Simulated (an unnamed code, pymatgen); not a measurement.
# ScAlNi3: calculated diffraction lines

```cif
data_sample
_cell_length_a 4.23476
_cell_length_b 4.23476
_cell_length_c 4.23476
_cell_angle_alpha 90.0000
_cell_angle_beta 90.0000
_cell_angle_gamma 90.0000
_space_group_name_H-M_alt 'Pm-3m'
_space_group_IT_number 221
loop_
_space_group_symop_operation_xyz
  'x,y,z'
  '-x,-y,-z'
  '-y,x,z'
  'y,-x,-z'
  '-x,-y,z'
  'x,y,-z'
  'y,-x,z'
  '-y,x,-z'
  'x,-y,-z'
  '-x,y,z'
  '-y,-x,-z'
  'y,x,z'
  '-x,y,-z'
  'x,-y,z'
  'y,x,-z'
  '-y,-x,z'
  'z,x,y'
  '-z,-x,-y'
  'z,-y,x'
  '-z,y,-x'
  'z,-x,-y'
  '-z,x,y'
  'z,y,-x'
  '-z,-y,x'
  '-z,x,-y'
  'z,-x,y'
  '-z,-y,-x'
  'z,y,x'
  '-z,-x,y'
  'z,x,-y'
  '-z,y,x'
  'z,-y,-x'
  'y,z,x'
  '-y,-z,-x'
  'x,z,-y'
  '-x,-z,y'
  '-y,z,-x'
  'y,-z,x'
  '-x,z,y'
  'x,-z,-y'
  '-y,-z,x'
  'y,z,-x'
  '-x,-z,-y'
  'x,z,y'
  'y,-z,-x'
  '-y,z,x'
  'x,-z,y'
  '-x,z,-y'
loop_
_atom_site_label
_atom_site_type_symbol
_atom_site_fract_x
_atom_site_fract_y
_atom_site_fract_z
_atom_site_occupancy
  Ni1 Ni 0.500000 0.500000 0.000000 1
  Sc1 Sc 0.000000 0.000000 0.000000 1
  Al1 Al 0.500000 0.500000 0.500000 1
```

The structure is made up (other elements in a known structure type) and was relaxed with DFT (PBEsol) in that symmetry; it need not be stable.

Predict the lines for Cu Kα (mean) X-rays, λ = 1.54184 Å, 10° to 80° (lines of intensity 2 or more), with no thermal factor.

```
2θ (°)   d (Å)      I       hkl
20.978  4.2348   15.9       100
36.759  2.4449  100.0       111
42.703  2.1174   75.6       200
48.041  1.8938    7.0       210
61.982  1.4972   46.2       220
66.205  1.4116    3.3  221, 300
74.282  1.2768   32.2       311
78.192  1.2225   14.9       222
```

The strongest lines are 111 at 36.76°, 200 at 42.70° and 220 at 61.98°. Calculated with pymatgen: kinematic powder X-ray diffraction, neutral independent atoms without anomalous dispersion, Lorentz-polarisation factor of an unpolarised beam without monochromator.

Intensity goes as |F|² × multiplicity × Lorentz-polarisation factor, with F = Σ f exp(−B s²) × Σ exp 2πi(hx + ky + lz) over the elements, s = sin θ/λ (f in electrons):

| hkl | s (Å⁻¹) | Ni: f·T × phase sum | Sc: f·T × phase sum | Al: f·T × phase sum | abs F | m | LP | I |
| --- | --- | --- | --- | --- | --- | --- | --- | --- |
| 111 | 0.205 | 22.00 × (3.00) | 14.99 × (1.00) | 9.09 × (-1.00) | 71.9 | 8 | 17.4 | 100.0 |
| 222 | 0.409 | 15.36 × (3.00) | 10.15 × (1.00) | 6.73 × (1.00) | 63.0 | 8 | 3.4 | 14.9 |
| 100 | 0.118 | 25.15 × (-1.00) | 17.72 × (1.00) | 10.78 × (-1.00) | 18.2 | 6 | 57.4 | 15.9 |

For 111, |F| is 80 % of what all atoms in phase would give; for 100 it is 18 %.

Give the powder pattern for neutrons of λ = 1.1545 Å, 2θ from 1° to 80° (all lines; isotropic B of 0.39 Å² (Ni), 0.32 Å² (Sc) and 0.46 Å² (Al)).

| 2θ (°) | d (Å) | I | hkl |
| --- | --- | --- | --- |
| 15.669 | 4.2348 | 0.3 | 100 |
| 22.230 | 2.9944 | 4.2 | 110 |
| 27.313 | 2.4449 | 100.0 | 111 |
| 31.641 | 2.1174 | 77.3 | 200 |
| 35.493 | 1.8938 | 0.2 | 210 |
| 39.011 | 1.7288 | 2.9 | 211 |
| 45.356 | 1.4972 | 77.3 | 220 |
| 48.276 | 1.4116 | 0.1 | 221, 300 |
| 51.069 | 1.3391 | 1.7 | 310 |
| 53.757 | 1.2768 | 82.2 | 311 |
| 56.354 | 1.2225 | 34.5 | 222 |
| 58.876 | 1.1745 | 0.1 | 320 |
| 61.332 | 1.1318 | 2.5 | 321 |
| 66.083 | 1.0587 | 19.6 | 400 |
| 68.393 | 1.0271 | 0.1 | 410, 322 |
| 70.666 | 0.9981 | 1.5 | 411, 330 |
| 72.907 | 0.9715 | 48.7 | 331 |
| 75.122 | 0.9469 | 63.5 | 420 |
| 77.315 | 0.9241 | 0.1 | 421 |
| 79.488 | 0.9029 | 0.8 | 332 |

The strongest lines are 111 at 27.31°, 311 at 53.76° and 200 at 31.64°. Calculated with pymatgen: kinematic powder neutron diffraction, constant wavelength, bound coherent scattering lengths of natural elements, Lorentz factor 1/(sin² θ cos θ), nuclear scattering alone.

Intensity goes as |F|² × multiplicity × Lorentz factor, with F = Σ b exp(−B s²) × Σ exp 2πi(hx + ky + lz) over the elements, s = sin θ/λ (b in fm):

| hkl | s (Å⁻¹) | Ni: b·T × phase sum | Sc: b·T × phase sum | Al: b·T × phase sum | abs F | m | L | I |
| --- | --- | --- | --- | --- | --- | --- | --- | --- |
| 111 | 0.205 | 10.13 × (3.00) | 12.13 × (1.00) | 3.38 × (-1.00) | 39.1 | 8 | 18.5 | 100.0 |
| 320 | 0.426 | 9.60 × (-1.00) | 11.60 × (1.00) | 3.17 × (-1.00) | 1.2 | 24 | 4.8 | 0.1 |
| 222 | 0.409 | 9.65 × (3.00) | 11.65 × (1.00) | 3.19 × (1.00) | 43.8 | 8 | 5.1 | 34.5 |

For 111, |F| is 85 % of what all atoms in phase would give; for 320 it is 3 %.

Scattering powers: Ni Z = 28, b = 10.3 fm, Sc Z = 21, b = 12.29 fm and Al Z = 13, b = 3.449 fm.

What the underlying runs cost (ScAlNi3), all on 4 threads of Arm Neoverse V2, shared host:

| program | run | level | atoms | k-mesh | cutoff | wall time |
| --- | --- | --- | --- | --- | --- | --- |
| pymatgen | X-ray powder pattern | – | – | – | – | 1.2 s |
| pymatgen | neutron powder pattern | – | – | – | – | 1.1 s |
| unnamed code | cell relaxation | PBEsol, spin-polarised | 5 | 7×7×7 | 420 eV | 15 s |

[Logs are printed without paths, hosts, clocks, repeated set-up lines and the standing remarks that a program may print on its own settings, such as how far it seeks lower states.]

[A formula made up here can match a known compound.]
